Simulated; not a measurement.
# Stack of Ta2CS2 MXene under honeycomb GaN, shifted by a third of the diagonal in a perpendicular field

Aim: how the stack of Ta2CS2 MXene under honeycomb GaN, shifted by a third of the diagonal screens a field along its normal, and what the field does to its bands. A positive field points along +c.

Main program and level: unnamed code; plane-wave DFT, PBE-D4, built-in PAW.

Most raw output is cut from this account.

## 1. The structure

The cell holds 7 atoms: 2 S, 2 Ta, 1 C, 1 N and 1 Ga. Its edges and angles: a = 3.218 Å, b = 3.218 Å, c = 49.416 Å, α = 90.0°, β = 90.0°, γ = 120.0°. Regions: layer 1: Ta2CS2 MXene, 5 atoms (2 S, 2 Ta and 1 C); layer 2: honeycomb GaN, 2 atoms (1 N and 1 Ga). Vacuum lies along c.

## 2. Relaxing the slab

The starting cell is a guess, so the in-plane lattice and the atoms are relaxed first, with the slab cut off from its images along the normal.

input.yaml reads:

```yaml
crystal:
  lattice:
    - [3.21804, 0.0, 0.0]
    - [-1.60902, 2.7869043904, 0.0]
    - [0.0, 0.0, 49.416398078]
  atoms:
    - { symbol: S, position: [0.3333333333, 0.6666666667, 0.4067475733] }
    - { symbol: Ta, position: [0.6666666667, 0.3333333333, 0.4428747272] }
    - { symbol: C, position: [0.0, 0.0, 0.4686338936] }
    - { symbol: Ta, position: [0.3333333333, 0.6666666667, 0.4943930599] }
    - { symbol: S, position: [0.6666666667, 0.3333333333, 0.5305202139] }
    - { symbol: "N", position: [0.0, 0.0, 0.5932524267] }
    - { symbol: Ga, position: [0.6666666667, 0.3333333333, 0.5932524267] }
  periodic: [true, true, false]
kpoints:
  mp_grid: { grid: [12, 12, 1] }
hamiltonian:
  xc: pbe
  dispersion: d4
scf:
  occupations: { method: fermi_dirac, width: 0.05 }
  convergence: { dr2_threshold: 1.0e-09 }
relax:
  f_tol: 0.004
  max_steps: 90
  cell: {}
output:
  write_potential: true
  write_density: true
  volumetric_format: npy
```

The run is started by

```bash
> dft run input.yaml --threads 2 --pin off --max-ram 3072MiB --backend cpu --events-out ev --progress --plain --runs-dir out
```

The job ended after 2.7 min (2 threads of AMD EPYC 7B13 (Zen 3), shared host; peak memory 0.87 GiB).

The steps of the relaxation:

```
step  energy less that of the first step (eV)  largest force component (eV/Å)  volume (Å³)
   1                                   0.0000                          1.9025       443.18
   2                                  -0.4221                          0.2843       443.29
   3                                  -0.4628                          0.1385       447.92
   4                                  -0.4654                          0.0707       449.71
   5                                  -0.4674                          0.0286       450.00
   6                                  -0.4674                          0.0051       450.14
   7                                  -0.4674                          0.0002       450.21
  8*                                  -0.4693                          0.0003       450.21
```

Relaxation steps marked * repeat the geometry before them on a plane-wave basis chosen anew for their cell, so energy and pressure can jump there.

Forces are held to the 6 operations that the run works with; a distortion that breaks them can't arise in this run.

```
cell as run  before  after  change
      a (Å)   3.218  3.243  +0.8 %
      b (Å)   3.218  3.243  +0.8 %
```

The atoms that moved most (Å, along periodic axes as changes of fractional coordinates times the final cell, across vacuum about the mean position):

```
atom     dx     dy      dz  length
  S1  0.000  0.000   0.344   0.344
 Ga7  0.000  0.000  -0.297   0.297
  N6  0.000  0.000  -0.243   0.243
 Ta2  0.000  0.000   0.193   0.193
  S5  0.000  0.000  -0.130   0.130
  C3  0.000  0.000   0.108   0.108
 Ta4  0.000  0.000   0.026   0.026
```

This step gave:

```yaml
energy_at_zero_smearing: -26093.3721 eV
```

The lattice constant a goes from 3.218 to 3.243 Å.

## 3. Atoms held, field 0, start network

A sawtooth potential applies the field, turning back in the middle of the vacuum. With the dipole correction the typed value is the field outside the slab. The induced dipole is small, so the SCF threshold is tight.

The cell differs from the one that the last finished run ended in (c 49.416 → 26.629 Å).

input.yaml reads:

```yaml
crystal:
  lattice:
    - [3.2434399647, 0.0, 0.0]
    - [-1.6217199823, 2.8089014051, 0.0]
    - [0.0, 0.0, 26.629223726]
  atoms:
    - { symbol: S, position: [0.3333333333, 0.6666666667, 0.3379745535] }
    - { symbol: Ta, position: [0.6666666667, 0.3333333333, 0.3993296466] }
    - { symbol: C, position: [0.0, 0.0, 0.4439594984] }
    - { symbol: Ta, position: [0.3333333333, 0.6666666667, 0.48867872] }
    - { symbol: S, position: [0.6666666667, 0.3333333333, 0.549861519] }
    - { symbol: "N", position: [0.0, 0.0, 0.6620254465] }
    - { symbol: Ga, position: [0.6666666667, 0.3333333333, 0.6600002084] }
kpoints:
  mp_grid: { grid: [18, 18, 1] }
  band_path:
    path: [[0, 0, 0], [0.5, 0, 0], [0.33333333, 0.33333333, 0], [0, 0, 0]]
    npoints: 16
hamiltonian:
  xc: pbe
  dispersion: d4
scf:
  occupations: { method: fermi_dirac, width: 0.05 }
  convergence: { dr2_threshold: 1.0e-10 }
efield:
  axis: 3
  dipole_correction: true
  ramp_position: 0.97
  ramp_width: 0.06
  amplitude: 0
output:
  dos: { projected: true, e_range: [-6, 5] }
  bader: true
  write_potential: true
  write_density: true
  volumetric_format: npy
  elf: true
```

It took 69 s on 2 threads; peak memory 0.76 GiB.

Numbers from this step:

```
energy at zero smearing        : -26093.3803 eV
work function, upper face      : 5.341 eV
work function, lower face      : 5.365 eV
dipole along the normal        : 0.001226 e·Å
step between the vacuum levels : -0.02434 eV
```

Running mean over a fixed 2.5 Å (it still follows the layers) of the planar mean; the ramp of the sawtooth is left out. Electron's electrostatic potential energy less the Fermi level against z:

```
z (Å)  electron's electrostatic potential energy less the Fermi level (eV)
    4                                                                 5.36
    5                                                                 5.36
    6                                                                 5.34
    7                                                                 4.77
    8                                                                0.501
    9                                                                -4.72
   10                                                                -10.8
   11                                                                -12.0
   12                                                                -12.8
   13                                                                -11.6
   14                                                                -9.65
   15                                                                -2.85
   16                                                               -0.250
   17                                                                -3.36
   18                                                                -3.50
   19                                                                 1.62
   20                                                                 5.10
   21                                                                 5.33
   22                                                                 5.34
   23                                                                 5.34
```

The density of states has structure finer than the step of the table below, so its rows give means over 0.2 eV, whole bins alone (the curve runs from -6 to 1.99 eV). Peaks (eV: height): -5.78: 7.27, -4.73: 12.8, -4.59: 8.30, -4.07: 6.51, -3.96: 5.67, -2.58: 6.89, -0.38: 5.71.

Table of density of states by energy, zero at the Fermi level; means over each step:

energy (eV), density of states (states/eV a cell) and a bar from the least value:
```
     -5.8        5.8 ###################
     -5.6        4.6 ##############
     -5.4        2.0 ###
     -5.2        2.1 ####
     -5.0        4.9 ###############
     -4.8        8.6 ##############################
     -4.6        6.1 ####################
     -4.4        3.8 ###########
     -4.2        4.7 ##############
     -4.0        4.7 ##############
     -3.8        3.3 ########
     -3.6        3.9 ###########
     -3.4        3.9 ###########
     -3.2        4.0 ############
     -3.0        4.4 #############
     -2.8        5.3 ################
     -2.6        6.2 ####################
     -2.4        5.7 ##################
     -2.2        3.8 ###########
     -2.0        2.3 ####
     -1.8        1.9 ###
     -1.6        3.5 #########
     -1.4        3.8 ###########
     -1.2        2.7 ######
     -1.0        2.7 ######
     -0.8        2.7 ######
     -0.6        3.2 ########
     -0.4        3.4 #########
     -0.2        1.4 #
      0.0        1.4 #
      0.2        1.8 ###
      0.4        1.3 #
      0.6        1.2 
      0.8        1.2 
      1.0        1.5 #
      1.2        1.2 
      1.4        1.3 
      1.6        2.3 #####
      1.8        3.1 ########
```

Projected DOS per atom over height of the atomic layer and energy from the Fermi level. Layers: S Ta C Ta S GaN from below.

Ten even steps from '0' (0.01 states/eV) to '9' (2.39 states/eV), each cell a mean:
```
051500
020200
010100
010100
010100
010100
010103
010113
110112
211122
100001
310122
721352
511251
410141
321131
331241
233221
469530
222230
112121
223232
```
Columns: height of the atomic layer (Å) from 9 to 17.6 (not evenly spaced); rows upwards: energy from the Fermi level (eV) from -5.96 to 1.96.

Electronic bands along the path, in eV, zero at the Fermi level:

```
  point  band 27  band 28  band 29  band 30  band 31  band 32  band 33  band 34
      Γ    -0.68    -0.51    -0.51    -0.23    -0.23    -0.17     1.83     1.83
halfway    -1.80    -1.70    -1.41    -1.21     0.97     1.27     1.81     2.71
      M    -2.36    -2.20    -1.58    -0.38     1.55     2.59     3.12     3.31
halfway    -3.11    -2.84    -0.91    -0.24     1.90     2.23     2.34     3.53
      K    -3.69    -3.50    -0.24     0.85     0.94     0.96     2.95     3.08
halfway    -2.38    -2.03    -1.35    -0.34    -0.18     2.09     2.40     2.87
      Γ    -0.68    -0.51    -0.51    -0.23    -0.23    -0.17     1.83     1.83
```

Valence density in the ca plane at fractional y = 0.333, with atoms of Ta and S and Ga within 0.2 Å of it. It is the smooth field of the valence electrons, not physical close to the nuclei.

Values in e/Å³, 5 rows by 16 columns, each cell a mean:
```
 0  0  2  1  0  0  1  1  0  2  0  0  0  0  0  0
 0  0  4  2  0  0  1  1  0 17  2  0  0  0  0  0
 0  0  2  1  0  0  1  1  0  2  0  0  0  0  0  0
 0  0  0  0  1  0  0  0  0  0  0  0  0  0  0  0
 0  0  0  0  1  0  0  0  0  0  0  0  0  0  0  0
```
Columns run along c (16.0 Å, from fractional 0.30 to 0.91 of the cell), rows up along a (3.2 Å). Atoms in or near the plane, at fractional coordinates: Ta at (0.40, 0.67), S at (0.55, 0.67), Ga at (0.66, 0.67).

Electrostatic potential energy in the ca plane at fractional y = 0.333, with atoms of Ta and S and Ga within 0.2 Å of it. With pseudopotentials it is smooth inside the atoms' cores, unlike the true potential.

Ten even steps from '0' (-37 eV) to '9' (7 eV), each cell a mean:
```
99999999999999998864224788777764478998755689
99999999999999999740001588888620027987444468
99999999999999999730000478888601206886344358
99999999999999999740001588888720037987444468
99999999999999998874335788777775579998765789
99999999999999987887778887656788899999988999
99999999999999877788888876545789999999999999
99999999999999988887777887656788899999988899
```
Columns run along c (16.0 Å, from fractional 0.12 to 0.72 of the cell; values clipped at the 3rd and 97th percentile), rows up along a (3.2 Å). Atoms in or near the plane, at fractional coordinates: Ta at (0.40, 0.67), S at (0.55, 0.67), Ga at (0.66, 0.67).

ELF in the ca plane at fractional y = 0.333, with atoms of Ta and S and Ga within 0.2 Å of it. It is the smooth field of the valence electrons, not physical close to the nuclei.

Ten even steps from '0' (0.00) to '9' (0.91), each cell a mean:
```
00000000000012355423553243212689997311222222
00000000000000012137666223225775599511100121
00000000000000001147237312225761199611101121
00000000000000123237666223224786699511200121
00000000000012456533442343212588987212222222
00000000000136788753124663222245542002455542
00000000000247888864236763232122110003566643
00000000000135788752123663221256642002455542
```
Columns run along c (16.0 Å, from fractional 0.12 to 0.72 of the cell), rows up along a (3.2 Å). Atoms in or near the plane, at fractional coordinates: Ta at (0.40, 0.67), S at (0.55, 0.67), Ga at (0.66, 0.67).

The work function of the upper face is 5.34 eV.

## 4. Atoms held, field 0.03 V/Å

Changes to input.yaml since step 3:

```diff
@@ -29,6 +29,4 @@
   ramp_width: 0.06
-  amplitude: 0
+  amplitude: 0.03
 output:
-  dos: { projected: true, e_range: [-6, 5] }
-  bader: true
   write_potential: true
@@ -36,2 +34 @@
   volumetric_format: npy
-  elf: true
```

Elapsed: 33 s, on 2 threads; peak memory 0.74 GiB.

The dipole is 0.0173 e·Å, 0.0160 e·Å from its value without field.

## 5. Atoms held, field -0.03 V/Å

Changes to input.yaml since step 4:

```diff
@@ -29,3 +29,3 @@
   ramp_width: 0.06
-  amplitude: 0.03
+  amplitude: -0.03
 output:
```

The job ended after 35 s (2 threads; peak memory 0.71 GiB).

The dipole is -0.0148 e·Å, -0.0160 e·Å from its value without field.

## 6. Atoms held, field 0.15 V/Å

Changes to input.yaml since step 5:

```diff
@@ -27,5 +27,5 @@
   dipole_correction: true
-  ramp_position: 0.97
-  ramp_width: 0.06
-  amplitude: -0.03
+  ramp_position: 0.9574
+  ramp_width: 0.0895
+  amplitude: 0.15
 output:
```

It took 33 s on 2 threads; peak memory 0.75 GiB; 65 s of CPU time.

The dipole is 0.0814 e·Å, 0.0802 e·Å from its value without field.

## 7. Single point, field 0.25 V/Å

Changes to input.yaml since step 6:

```diff
@@ -29,3 +29,3 @@
   ramp_width: 0.0895
-  amplitude: 0.15
+  amplitude: 0.25
 output:
```

It took 35 s on 2 threads; peak memory 0.73 GiB; 70 s of CPU time.

The dipole is 0.135 e·Å, 0.134 e·Å from its value without field.

## 8. Single point, field -0.25 V/Å

Changes to input.yaml since step 7:

```diff
@@ -29,4 +29,6 @@
   ramp_width: 0.0895
-  amplitude: 0.25
+  amplitude: -0.25
 output:
+  dos: { projected: true, e_range: [-6, 5] }
+  bader: true
   write_potential: true
@@ -34 +36,2 @@
   volumetric_format: npy
+  elf: true
```

Wall time 75 s (2 threads); peak memory 0.74 GiB; 2.5 min of CPU time.

The dipole is -0.132 e·Å, -0.133 e·Å from its value without field.

## 9. Response, atoms held

This step: plane-wave DFT, PBE-D4, built-in PAW; response to a field along the normal, atoms held.

The dipoles give the slope, and the difference of two potentials shows where the field is screened.

Numbers from this step:

```
equivalent conductor thickness p/(ε₀AE) : 10.60 Å
distance between the outer atoms        : 8.629 Å
```

(Continued in part 2 of 2.)

[Logs are printed without paths, hosts, clocks, repeated set-up lines and the standing remarks that a program may print on its own settings, such as how far it seeks lower states.]

[Hosts, paths, dates, database ids (printed as entryN), source tags and the programs' standing remarks are cut or masked in the printed files.]

[Maps of the electrostatic potential energy from the program leave out the sawtooth potential of an applied field or a dipole correction, so their vacuum need not be flat; planar profiles and work functions include it.]

[The density of states shown here was stored with 400 of the rows of the run's finer table, so its peaks can read low, often by over a quarter, or be missed, and its means over a window can be off by a tenth or more.]
